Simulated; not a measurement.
**TaN (Fm-3m): modes against uniaxial strain along [110]**

Aim: how do the optical modes of TaN (Fm-3m) shift and split under this strain?

Program: an electronic-structure code. Level of theory: DFT PBEsol, scalar-relativistic, plane waves, PAW; PAW set soft_1. Results are calculated unless marked as measured.

## (1) The starting structure

The structure is cubic, space group Fm-3m (No. 225). The conventional cell has a = 4.358 Å, b = 4.358 Å, c = 4.358 Å, α = 90.00°, β = 90.00°, γ = 90.00°. Nearest to N lie 6 Ta at 2.18 Å. Nearest to Ta lie 6 N at 2.18 Å. Farther neighbours and most contacts between anions are not listed.

## (2) Relaxation

Harmonic phonons are second derivatives at a point where the forces vanish, and they are wanted at zero stress, so atoms and cell are relaxed first.

input.yaml reads:

```yaml
crystal:
  lattice:
    - [0.0, 2.179, 2.179]
    - [2.179, 0.0, 2.179]
    - [2.179, 2.179, 0.0]
  atoms:
    - { symbol: "N", position: [0.0, 0.0, 0.0] }
    - { symbol: Ta, position: [0.5, 0.5, 0.5] }
kpoints:
  mp_grid: { grid: [16, 16, 16] }
hamiltonian:
  xc: pbesol
  pseudopotentials: { kind: paw, paw: { folder: soft_1 }, xc_functional: pbe }
scf:
  occupations: { method: gaussian, width: 0.1 }
output:
  forces: true
  stress: true
  eigenvalues: true
relax:
  adjacent_minimum: "off"
  f_tol: 0.005
  max_steps: 80
  cell: { stress_tol: 0.05 }
```

On the command line:

```
dft run input.yaml --threads 4 --pin off --max-ram 10240MiB --backend cpu --events-out ev --progress --plain --runs-dir out
```

Numbers of over 12 decimals in the logs are rounded to 6 here.

Output:

```text
Engine: dft, aarch64-unknown-linux-gnu
Pseudopotentials: kind: paw
Pseudopotential: N, paw, valence charge 5, recommended cutoff 420 eV (normal), soft_1/N.paw
Pseudopotential: Ta, paw, valence charge 13, recommended cutoff 420 eV (normal), soft_1/Ta.paw
Functional definition: PBEsol
  exchange = pbesol_x
  correlation = pbesol_c
Crystal: 2 atoms, lattice volume = 20.692 Å³
Basis set: ecut = 420 eV, 411 PW (Γ), exchange–correlation on 48×48×48 points (8 copies of the dense FFT grid, shifted against one another)
Bands: 13, of which v1, the nominal top of the filled ones, is band 9 counted from 1 (8 counted from 0)
Symmetry: 48 space group operations
Space group: Fm-3m (ITA 225), of the structure as read, at distance tolerance 2.7e-5 Å
k-points: 145 of 4096
Non-local potential: N, projectors of the file, l = 0: 2, l = 1: 2, l = 2: 1
Non-local potential: Ta, projectors of the file, l = 0: 3, l = 1: 2, l = 2: 2, l = 3: 1
PAW form: soft (Blöchl's): semilocal exchange-correlation on the pseudo side does not see the compensation charge
PAW frozen core: N, regenerated for the run's functional, and the local potential with it (the file was generated under x = pbe(κ = 0.804, μ = 0.219515), c = pbe(β = 0.066725))
PAW frozen core: Ta, regenerated for the run's functional, and the local potential with it (the file was generated under x = pbe(κ = 0.804, μ = 0.219515), c = pbe(β = 0.066725))
PAW one-centre angular grid: N, 110 points (default); XC on 64 Gauss nodes
PAW one-centre angular grid: Ta, 590 points (default); XC on 64 Gauss nodes
Initial density: superposition of atomic densities (chi_scale 0.1, normalization cell, long waves kept (reshape's long-wave potential 0.00 eV rms))
Initial wavefunctions: pseudopotential atomic-orbital guess
Functional: x = pbesol(κ = 0.804, μ = 0.123457), c = pbesol(β = 0.046)
SCF iter   1: F=—  HF=-10188.073481 eV  |F-HF|=—  |Δ(HF+E_count)|=         —  Δρ=4.94e-2  dr2=5.00e-1  ethr=3.10e-3  ⟨swp⟩=5.1  Hψ=19793  notcnv=0
automatic band count: the SCF goes on with 17 bands, as 13 were too few: the levels above may hold too much charge
preconditioner: auto → none  [metal: Δε(μ)=0.012 eV  Ē_g=16.147 eV  σ=0.100 eV  W_gap=0.07  n_scr=8 (ndim 8)  ℏωp=25.8 eV  f_vac=0.000  D(μ)=1.01/eV (n_scr^D=14)  sad-step TF]
SCF iter   2: F=—  HF=-10188.044158 eV  |F-HF|=—  |Δ(HF+E_count)|=   2.93e-2  Δρ=3.53e-2  dr2=2.91e-1  ethr=2.78e-3  ⟨swp⟩=1.0  Hψ=3625  notcnv=0  defer=4
SCF iter   3: F=—  HF=-10187.978346 eV  |F-HF|=—  |Δ(HF+E_count)|=   6.58e-2  Δρ=3.03e-3  dr2=4.07e-4  ethr=1.61e-3  ⟨swp⟩=2.4  Hψ=3333  notcnv=0  defer=26
SCF iter   4: F=—  HF=-10187.978732 eV  |F-HF|=—  |Δ(HF+E_count)|=   3.86e-4  Δρ=5.72e-4  dr2=8.14e-5  ethr=2.26e-6  ⟨swp⟩=2.6  Hψ=4430  notcnv=0  defer=267
SCF iter   5: F=—  HF=-10187.978716 eV  |F-HF|=—  |Δ(HF+E_count)|=   1.61e-5  Δρ=4.25e-5  dr2=2.37e-7  ethr=4.52e-7  ⟨swp⟩=2.1  Hψ=2617  notcnv=0  defer=286
SCF iter   6: F=-10187.978716 eV  HF=-10187.978716 eV  |F-HF|=3.65e-9  |Δ(HF+E_count)|=   8.23e-8  Δρ=5.57e-6  dr2=4.77e-9  ethr=5.56e-10  ⟨swp⟩=8.2  Hψ=11347  notcnv=0
SCF 1 converged in 6 iterations: F = -10187.978716 eV  dr2 = 4.77e-9
  greatest PAW one-centre occupation: 0.999 electrons in one spin orbital (limit 2), on the Ta atom at site 1 (counted from 0), in its partial waves of l = 0
relax step   1: F+E_penalty+E_count = -10187.97871593 eV  Δ(F+E_penalty+E_count) = +0.000e0 eV  max|allowed force component| = 1.712e-29 eV/Å  Δτ_max = 0.0000 Å  P = +4.236 GPa  Ω = 20.692 Å³  (6 SCF iters, dr2 threshold 1.00e-7 eV, accepted)
Crystal: 2 atoms, lattice volume = 21.021 Å³
Bands: 17, of which v1, the nominal top of the filled ones, is band 9 counted from 1 (8 counted from 0)
Initial density: handed on by an earlier stage of this run
Initial wavefunctions: those handed on with the density
iter 1 solved again at ethr=8.97e-6 eV; its pass at ethr=3.10e-3 eV (dr2=1.61e-3 eV) is discarded
SCF iter   1: F=—  HF=-10187.981179 eV  |F-HF|=—  |Δ(HF+E_count)|=         —  Δρ=2.69e-3  dr2=1.54e-3  ethr=8.97e-6  ⟨swp⟩=1.0  Hψ=12270  notcnv=0
preconditioner: auto → none  [metal: Δε(μ)=0.013 eV  Ē_g=15.670 eV  σ=0.100 eV  W_gap=0.07  n_scr=8 (ndim 8)  ℏωp=25.6 eV  f_vac=0.000  D(μ)=1.13/eV (n_scr^D=14)]
SCF iter   2: F=—  HF=-10187.980846 eV  |F-HF|=—  |Δ(HF+E_count)|=   3.33e-4  Δρ=1.07e-3  dr2=2.79e-4  ethr=8.55e-6  ⟨swp⟩=1.0  Hψ=2465  notcnv=0
SCF iter   3: F=—  HF=-10187.980774 eV  |F-HF|=—  |Δ(HF+E_count)|=   7.20e-5  Δρ=1.23e-4  dr2=2.58e-6  ethr=1.55e-6  ⟨swp⟩=1.2  Hψ=2536  notcnv=0
SCF iter   4: F=—  HF=-10187.980776 eV  |F-HF|=—  |Δ(HF+E_count)|=   2.42e-6  Δρ=1.64e-5  dr2=4.75e-8  ethr=1.43e-8  ⟨swp⟩=1.1  Hψ=2511  notcnv=0
iter 5 did not close the SCF: its close was put off for the readings that it lacked (scf_convergence_deferred on its scf_iter line)
SCF iter   5: F=-10187.980776 eV  HF=-10187.980776 eV  |F-HF|=2.31e-10  |Δ(HF+E_count)|=   3.84e-9  Δρ=1.87e-6  dr2=4.67e-10  ethr=2.64e-10  ⟨swp⟩=2.2  Hψ=3013  notcnv=0
SCF iter   6: F=-10187.980776 eV  HF=-10187.980776 eV  |F-HF|=0.00e0  |Δ(HF+E_count)|=  5.46e-12  Δρ=2.42e-7  dr2=8.85e-12  ethr=2.60e-12  ⟨swp⟩=1.2  Hψ=6286  notcnv=0
SCF 2 converged in 6 iterations: F = -10187.980776 eV  dr2 = 8.85e-12
relax step   2: F+E_penalty+E_count = -10187.98077632 eV  Δ(F+E_penalty+E_count) = -2.060e-3 eV  max|allowed force component| = 1.111e-29 eV/Å  Δτ_max = 0.0000 Å  P = -1.541 GPa  Ω = 21.021 Å³  energy of the carried Pulay correction = -6.216e-4 eV  (6 SCF iters, dr2 threshold 2.00e-7 eV, accepted)
Crystal: 2 atoms, lattice volume = 20.932 Å³
iter 1 solved again at ethr=6.14e-7 eV; its pass at ethr=3.10e-3 eV (dr2=1.11e-4 eV) is discarded
SCF iter   1: F=—  HF=-10187.981409 eV  |F-HF|=—  |Δ(HF+E_count)|=         —  Δρ=7.09e-4  dr2=1.06e-4  ethr=6.14e-7  ⟨swp⟩=1.0  Hψ=11400  notcnv=0
preconditioner: auto → none  [metal: Δε(μ)=0.016 eV  Ē_g=15.739 eV  σ=0.100 eV  W_gap=0.09  n_scr=8 (ndim 8)  ℏωp=25.7 eV  f_vac=0.000  D(μ)=1.13/eV (n_scr^D=14)]
SCF iter   2: F=—  HF=-10187.981384 eV  |F-HF|=—  |Δ(HF+E_count)|=   2.46e-5  Δρ=2.80e-4  dr2=1.91e-5  ethr=5.90e-7  ⟨swp⟩=1.0  Hψ=2465  notcnv=0
iter 3 did not close the SCF: its close was put off for the readings that it lacked (scf_convergence_deferred on its scf_iter line)
SCF iter   3: F=-10187.981379 eV  HF=-10187.981379 eV  |F-HF|=1.08e-7  |Δ(HF+E_count)|=   4.88e-6  Δρ=3.24e-5  dr2=1.79e-7  ethr=1.06e-7  ⟨swp⟩=1.2  Hψ=2544  notcnv=0
iter 4 did not close the SCF: its close was put off for the readings that it lacked (scf_convergence_deferred on its scf_iter line)
SCF iter   4: F=-10187.981379 eV  HF=-10187.981379 eV  |F-HF|=1.88e-9  |Δ(HF+E_count)|=   4.59e-8  Δρ=4.29e-6  dr2=3.18e-9  ethr=9.95e-10  ⟨swp⟩=1.1  Hψ=2508  notcnv=0
iter 5 did not close the SCF: its close was put off for the readings that it lacked (scf_convergence_deferred on its scf_iter line)
SCF iter   5: F=-10187.981379 eV  HF=-10187.981379 eV  |F-HF|=1.82e-11  |Δ(HF+E_count)|=  2.58e-10  Δρ=4.91e-7  dr2=3.22e-11  ethr=1.76e-11  ⟨swp⟩=2.3  Hψ=3059  notcnv=0
SCF iter   6: F=-10187.981379 eV  HF=-10187.981379 eV  |F-HF|=3.64e-12  |Δ(HF+E_count)|=  1.82e-12  Δρ=6.47e-8  dr2=6.29e-13  ethr=1.00e-12  ⟨swp⟩=1.0  Hψ=5510  notcnv=0
SCF 3 converged in 6 iterations: F = -10187.981379 eV  dr2 = 6.29e-13
relax step   3: F+E_penalty+E_count = -10187.98137930 eV  Δ(F+E_penalty+E_count) = -6.030e-4 eV  max|allowed force component| = 4.391e-29 eV/Å  Δτ_max = 0.0000 Å  P = -0.030 GPa  Ω = 20.932 Å³  energy of the carried Pulay correction = -4.549e-4 eV  (6 SCF iters, dr2 threshold 2.00e-7 eV, accepted)
Initial wavefunctions: pseudopotential atomic-orbital guess (no wavefunctions were taken with the density)
iter 1 solved again at ethr=2.37e-8 eV; its pass at ethr=3.10e-3 eV (dr2=4.27e-6 eV) is discarded
SCF iter   1: F=—  HF=-10187.981854 eV  |F-HF|=—  |Δ(HF+E_count)|=         —  Δρ=5.33e-5  dr2=8.75e-8  ethr=2.37e-8  ⟨swp⟩=3.0  Hψ=17273  notcnv=0
preconditioner: auto → none  [metal: Δε(μ)=0.015 eV  Ē_g=15.736 eV  σ=0.100 eV  W_gap=0.09  n_scr=8 (ndim 8)  ℏωp=25.7 eV  f_vac=0.000  D(μ)=1.12/eV (n_scr^D=14)]
SCF iter   2: F=—  HF=-10187.981853 eV  |F-HF|=—  |Δ(HF+E_count)|=   5.38e-7  Δρ=2.54e-5  dr2=1.60e-8  ethr=4.86e-10  ⟨swp⟩=2.1  Hψ=3241  notcnv=0
SCF iter   3: F=—  HF=-10187.981853 eV  |F-HF|=—  |Δ(HF+E_count)|=   2.00e-8  Δρ=2.20e-6  dr2=1.87e-10  ethr=8.92e-11  ⟨swp⟩=2.0  Hψ=3066  notcnv=0
iter 4 did not close the SCF: its close was put off for the readings that it lacked (scf_convergence_deferred on its scf_iter line)
SCF iter   4: F=-10187.981853 eV  HF=-10187.981853 eV  |F-HF|=1.82e-12  |Δ(HF+E_count)|=  2.00e-10  Δρ=8.79e-8  dr2=1.02e-12  ethr=1.04e-12  ⟨swp⟩=2.0  Hψ=3749  notcnv=0
iter 5 did not close the SCF: its close was put off for the readings that it lacked (scf_convergence_deferred on its scf_iter line)
SCF iter   5: F=-10187.981853 eV  HF=-10187.981853 eV  |F-HF|=3.64e-12  |Δ(HF+E_count)|=    0.00e0  Δρ=2.18e-8  dr2=4.34e-14  ethr=1.00e-12  ⟨swp⟩=1.0  Hψ=2465  notcnv=0
iter 6 did not close the SCF: its close was put off for the readings that it lacked (scf_convergence_deferred on its scf_iter line)
SCF iter   6: F=-10187.981853 eV  HF=-10187.981853 eV  |F-HF|=0.00e0  |Δ(HF+E_count)|=  1.82e-12  Δρ=1.89e-9  dr2=6.23e-16  ethr=1.00e-12  ⟨swp⟩=1.0  Hψ=2465  notcnv=0
iter 7 did not close the SCF: its close was put off for the readings that it lacked (scf_convergence_deferred on its scf_iter line)
SCF iter   7: F=-10187.981853 eV  HF=-10187.981853 eV  |F-HF|=5.46e-12  |Δ(HF+E_count)|=  1.82e-12  Δρ=2.64e-10  dr2=5.42e-18  ethr=1.00e-12  ⟨swp⟩=1.0  Hψ=2465  notcnv=0
SCF iter   8: F=-10187.981853 eV  HF=-10187.981853 eV  |F-HF|=5.46e-12  |Δ(HF+E_count)|=    0.00e0  Δρ=5.52e-11  dr2=6.52e-19  ethr=1.00e-12  ⟨swp⟩=1.1  Hψ=5519  notcnv=0
SCF 4 converged in 8 iterations: F = -10187.981853 eV  dr2 = 6.52e-19
relax step   4: F+E_penalty+E_count = -10187.98185303 eV  Δ(F+E_penalty+E_count) = -4.737e-4 eV  max|allowed force component| = 4.102e-29 eV/Å  Δτ_max = 0.0000 Å  P = +0.008 GPa  Ω = 20.932 Å³  stress off target by 8.24e-3 GPa  SCF on the basis re-selected at this cell (its energy is not comparable with the rows above)  (8 SCF iters)
basis re-selected at this cell: Δ(F+E_penalty+E_count) = -4.737e-4 eV, ΔP = +0.038 GPa vs the last step (what re-selecting the basis moved, of the pressure what is left beyond the Pulay correction that the steps carried, after the strain that the cell walked since its last selection, with what the two solves' SCF thresholds leave and, on support functions, any second-order correction that the steps lacked; it is no m [...]
SCF converged after 8 iterations
Free energy (F): -10187.981853 eV
Harris-Foulkes:  -10187.981853 eV  (|F-HF|=5.46e-12)
Internal energy: -10187.976229 eV  (E = F + TS)
E sigma→0 (E₀):  -10187.979041 eV
Entropy (-TS):   -0.005624 eV (-2.812 meV/atom)
Fermi energy:    21.773636 eV
--- Per-component energies (eV) ---
  E_band       = -42.609839
  E_kinetic    = 525.707574
  E_local      = -559.869511  (includes V_loc(G=0)·N_el)
  E_nonlocal   = 26.490578
  E_hartree    = 200.550699
  E_xc         = -379.388000
  E_vxc        = -310.726173  (∫ρ·V_xc dr)
  E_paw        = -8304.726671  (= ΣΔE_a)
  E_vpaw       = -125.314594  (= ΣTr[D̂ρ^β])
  E_aug_tail   = 0.000890  (compensation charges beyond the density's cutoff)
  E_ewald      = -1696.983598
  E_core_change = 0.241812  (= ΣΔE_core)
  E_smearing   = -0.005624  (= −TS)
  E_closure    = 0.000000  (closes the sum)
  Σ components = -10187.981853   (vs F -10187.981853, Δ=0.00e0)
--- Forces (eV/Å), atoms counted from 1 ---
  atom   1  N     -0.00000000     0.00000000    -0.00000000
  atom   2  Ta     0.00000000    -0.00000000     0.00000000
  max |Σ_I F_I| component: 6.94e-29 eV/Å
--- Stress (GPa, compression-positive) ---
        0.008238      -0.000000      -0.000000
       -0.000000       0.008238      -0.000000
       -0.000000      -0.000000       0.008238
  P = ⅓ Tr σ = 0.0082 GPa (0.082 kbar)
--- Band table (eV; the first three rows and the last of 145) ---
  k-point 0: bands = [... 5 lower, 17.9266, 17.9266, 17.9266, 19.6248, 19.6248, 19.6248, 21.8338, 21.8338, ... 4 higher]
  k-point 1: bands = [... 5 lower, 17.4075, 17.5759, 17.5759, 19.7867, 19.7867, 19.8588, 22.2368, 22.2368, ... 4 higher]
  k-point 2: bands = [... 5 lower, 16.3580, 16.8532, 16.8532, 20.1626, 20.1626, 20.2033, 23.2145, 23.2145, ... 4 higher]
  k-point 144: bands = [... 5 lower, 14.2218, 14.9458, 14.9458, 21.5924, 21.5924, 25.4774, 26.0133, 26.4137, ... 4 higher]
--- Relaxed structure (3 steps of the walk, 3 accepted, 1 SCFs on fresh bases) ---
  F+E_penalty+E_count = -10187.98185303 eV   max|allowed force component| = 4.102e-29 eV/Å   (the final SCF, on the basis selected at the relaxed cell)
  cell:  # Å, volume = 20.9320 Å³
    - [0, 2.187394, 2.187394]
    - [2.187394, 0, 2.187394]
    - [2.187394, 2.187394, 0]
  atoms:
    - { symbol: N, position: [0, 0, 0] }
    - { symbol: Ta, position: [0.500000, 0.500000, 0.500000] }
```

Elapsed: 3.2 s, on 4 threads of Arm Neoverse V2, shared host; peak memory 0.38 GiB.

Step by step:

```tsv
step	energy less that of the first step (eV)	largest force component (eV/Å)	pressure (GPa)	volume (Å³)
1	0.0000	0.0000	4.24	20.69
2	-0.0021	0.0000	-1.54	21.02
3	-0.0027	0.0000	-0.03	20.93
4*	-0.0031	0.0000	0.01	20.93
```

Relaxation steps marked * repeat the geometry before them on a plane-wave basis chosen anew for their cell, so energy and pressure can jump there.

Forces are held to the 48 operations that the run works with; a distortion that breaks them can't arise in this run.

```tsv
conventional cell, symmetrised	before	after	change
a (Å)	4.358	4.375	+0.4 %
b (Å)	4.358	4.375	+0.4 %
c (Å)	4.358	4.375	+0.4 %
volume (Å³/atom)	10.35	10.47	+1.2 %
```

Final coordinates:

```cif
data_structure
_symmetry_space_group_name_H-M 'P 1'
_symmetry_Int_Tables_number 1
_cell_length_a 3.0934
_cell_length_b 3.0934
_cell_length_c 3.0934
_cell_angle_alpha 60.000
_cell_angle_beta 60.000
_cell_angle_gamma 60.000
_cell_volume 20.93
loop_
_atom_site_label
_atom_site_type_symbol
_atom_site_fract_x
_atom_site_fract_y
_atom_site_fract_z
_atom_site_occupancy
N1 N 0.00000 0.00000 0.00000 1
Ta2 Ta 0.50000 0.50000 0.50000 1
```

Numbers from this step:

```
pressure          : 0.008238 GPa
volume per atom   : 10.47 Å³
gap on the k-mesh : 0 eV
```

In this step the volume went from 10.35 to 10.47 Å³/atom.

## (3) Tight relaxation

Phonons need small forces and stress, so the relaxation is finished with tight tolerances on 16×16×16 k points.

input.yaml, the sections that differ from step 2:

```yaml
crystal:
  lattice:
    - [0.0, 2.1873937246, 2.1873937246]
    - [2.1873937246, 0.0, 2.1873937246]
    - [2.1873937246, 2.1873937246, 0.0]
  atoms:
    - { symbol: "N", position: [0.0, 0.0, 0.0] }
    - { symbol: Ta, position: [0.5, 0.5, 0.5] }
scf:
  occupations: { method: methfessel_paxton, width: 0.2 }
relax:
  adjacent_minimum: "off"
  f_tol: 0.001
  max_steps: 60
  cell: { stress_tol: 0.01 }
# kpoints, hamiltonian, output: as in step 2
```

Output:

```text
[...]
Crystal: 2 atoms, lattice volume = 20.932 Å³
Basis set: ecut = 420 eV, 411 PW (Γ), exchange–correlation on 48×48×48 points (8 copies of the dense FFT grid, shifted against one another)
Bands: 13, of which v1, the nominal top of the filled ones, is band 9 counted from 1 (8 counted from 0)
Symmetry: 48 space group operations
[...]
k-points: 145 of 4096
[...]
k-point 144: bands = [... 5 lower, 14.2220, 14.9459, 14.9459, 21.5923, 21.5923, 25.4771, 26.0131, 26.4135, ... 4 higher]
--- Relaxed structure (1 steps of the walk, 1 accepted, 1 SCFs on fresh bases) ---
[...]
cell:  # Å, volume = 20.9320 Å³
    - [0.0, 2.1873937246, 2.1873937246]
    - [2.1873937246, 0.0, 2.1873937246]
    - [2.1873937246, 2.1873937246, 0.0]
  atoms:
    - { symbol: N, position: [0.0, 0.0, 0.0] }
    - { symbol: Ta, position: [0.5, 0.5, 0.5] }
[key lines of the parts left out:]
SCF converged after 4 iterations
Free energy (F): -10187.980118 eV
Fermi energy:    21.773464 eV
P = ⅓ Tr σ = -0.0029 GPa (-0.029 kbar)
```

It took 1.8 s on 4 threads; peak memory 0.34 GiB; 6 s of CPU time.

Little changed from the start: no atom moved by 0.005 Å and no cell edge by 0.1 %.

This step gave:

```yaml
pressure: -0.002937 GPa
```

The forces vanish by symmetry and the pressure is -0.003 GPa, within the tolerances set. The cell now holds 10.47 Å³/atom.

## (4) Zone-centre response at rest

The force constants come from the linear response of the density to a displacement.

The modes at rest are the reference of the series.

Edit input.yaml of step 3 so:

```diff
@@ -16,9 +16,4 @@
 output:
-  forces: true
-  stress: true
   eigenvalues: true
-relax:
-  adjacent_minimum: "off"
-  f_tol: 0.001
-  max_steps: 60
-  cell: { stress_tol: 0.01 }
+phonons:
+  method: dfpt
```

Output:

```text
[...]
Crystal: 2 atoms, lattice volume = 20.932 Å³
Basis set: ecut = 420 eV, 411 PW (Γ), exchange–correlation on 48×48×48 points (8 copies of the dense FFT grid, shifted against one another)
Bands: 13, of which v1, the nominal top of the filled ones, is band 9 counted from 1 (8 counted from 0)
Symmetry: 48 space group operations
k-points: 349 of 4096 (irreducible under 8 space group operations, time reversal used)
[...]
SCF iter   1: F=—  HF=-10188.068903 eV  |F-HF|=—  |Δ(HF+E_count)|=         —  Δρ=4.82e-2  dr2=4.77e-1  ethr=3.10e-3  ⟨swp⟩=5.1  Hψ=48317  notcnv=0
[...]
SCF iter   8: F=-10187.980118 eV  HF=-10187.980118 eV  |F-HF|=0.00e0  |Δ(HF+E_count)|=  4.91e-11  S|Δr|=    0.00e0  Δρ=7.21e-8  dr2=4.79e-13  ethr=1.00e-12  ⟨swp⟩=9.4  Hψ=26679  notcnv=0
SCF 1 converged in 8 iterations: F = -10187.980118 eV  dr2 = 4.79e-13
[...]
DFPT response loops at Γ: preconditioner auto → Kerker (q_TF=auto, 2.661 Å⁻¹) (partly filled bands, converged f_vac=0.000); β = 1.00, the filter's whole step (`scf.mixing.beta` (0.50) is not read by the response loops under this deck's `scf.mixing.preconditioner`; to damp them name `kerker` or `kerker_dos`, under which they read `scf.mixing.beta`, and type it under 1.00, their step now; both keys bind the ground state too); Broyden in place of MSR1
SCF converged after 8 iterations
[...]
Free energy (F): -10187.980118 eV
[...]
Internal energy: -10187.977690 eV  (E = F + TS)
E sigma→0 (E₀):  -10187.979511 eV
Entropy (-TS):   -0.002428 eV (-1.214 meV/atom)
Fermi energy:    21.773464 eV
[...]
--- Band table (eV; the first three rows and the last of 349) ---
  k-point 0: bands = [... 5 lower, 17.9269, 17.9269, 17.9269, 19.6247, 19.6247, 19.6247, 21.8336, 21.8336, ... 4 higher]
  k-point 1: bands = [... 5 lower, 17.4077, 17.5761, 17.5761, 19.7866, 19.7866, 19.8586, 22.2366, 22.2366, ... 4 higher]
  k-point 2: bands = [... 5 lower, 16.3582, 16.8533, 16.8533, 20.1624, 20.1624, 20.2032, 23.2144, 23.2144, ... 4 higher]
  k-point 348: bands = [... 5 lower, 14.2220, 14.9459, 14.9459, 21.5923, 21.5923, 25.4771, 26.0131, 26.4135, ... 4 higher]
--- Phonons (Γ-DFPT): 2 representative perturbations + reference, on 349 of 4096 k-points (Σ response iterations 6) ---
  k mesh reduced under 8 symmetry operations, with k and −k counted as one. Each operation leaves every solved perturbation unchanged. A smaller set is not used because it would not reduce the number of displacements times k-points to solve
  ASR residual: 4.002e-5 → 0.000e0 eV/Å²; symmetrization residual: 4.749e-7 eV/Å²
  ASR residual per site (eV/Å²): 1.60e-5 4.00e-5
  Γ frequencies (cm⁻¹): 0.00 0.00 0.00 407.61 407.61 407.61
  non-analytic LO–TO correction: not included (Born effective charges unavailable; polar crystals: no LO–TO splitting at Γ)
```

Elapsed: 7.6 s, on 4 threads; peak memory 0.58 GiB; 27 s of CPU time.

The column dr2 measures how far the density is from self-consistency, as an energy; F and HF (Harris–Foulkes) agree once it is small.

This step gave:

- sum-rule residual before enforcement: 4.00e-5 eV/Å²
- point group: m-3m
- highest optical mode at the zone centre (no LO-TO term): 407.6 cm⁻¹
- lowest optical zone-centre mode: 407.6 cm⁻¹

Patterns of degenerate modes are one choice out of their space. The modes at Γ (shares of kinetic energy by element, %):

```tsv
mode	frequency (cm⁻¹)	symmetry	N %	Ta %
1	0.0	acoustic	7	93
2	0.0	acoustic	7	93
3	0.0	acoustic	7	93
4	407.6	T1u	93	7
5	407.6	T1u	93	7
6	407.6	T1u	93	7
```

Displacements in mode 6 (407.6 cm⁻¹), the largest set to 1:
```
N1   0.00  0.00  1.00
Ta2  0.00  0.00 -0.08
```

Before it was imposed, the acoustic sum rule was missed by 4.0e-5 eV/Å². Small misses are needed for a sound result but don't prove that mesh and cutoff are converged. The lowest optical mode is real, 408 cm⁻¹.

[end of part 1 of 2]

[Logs are printed without paths, hosts, clocks, repeated set-up lines and the standing remarks that a program may print on its own settings, such as how far it seeks lower states.]

[Hosts, paths, dates, database ids (printed as entryN), source tags and the programs' standing remarks are cut or masked in the printed files.]
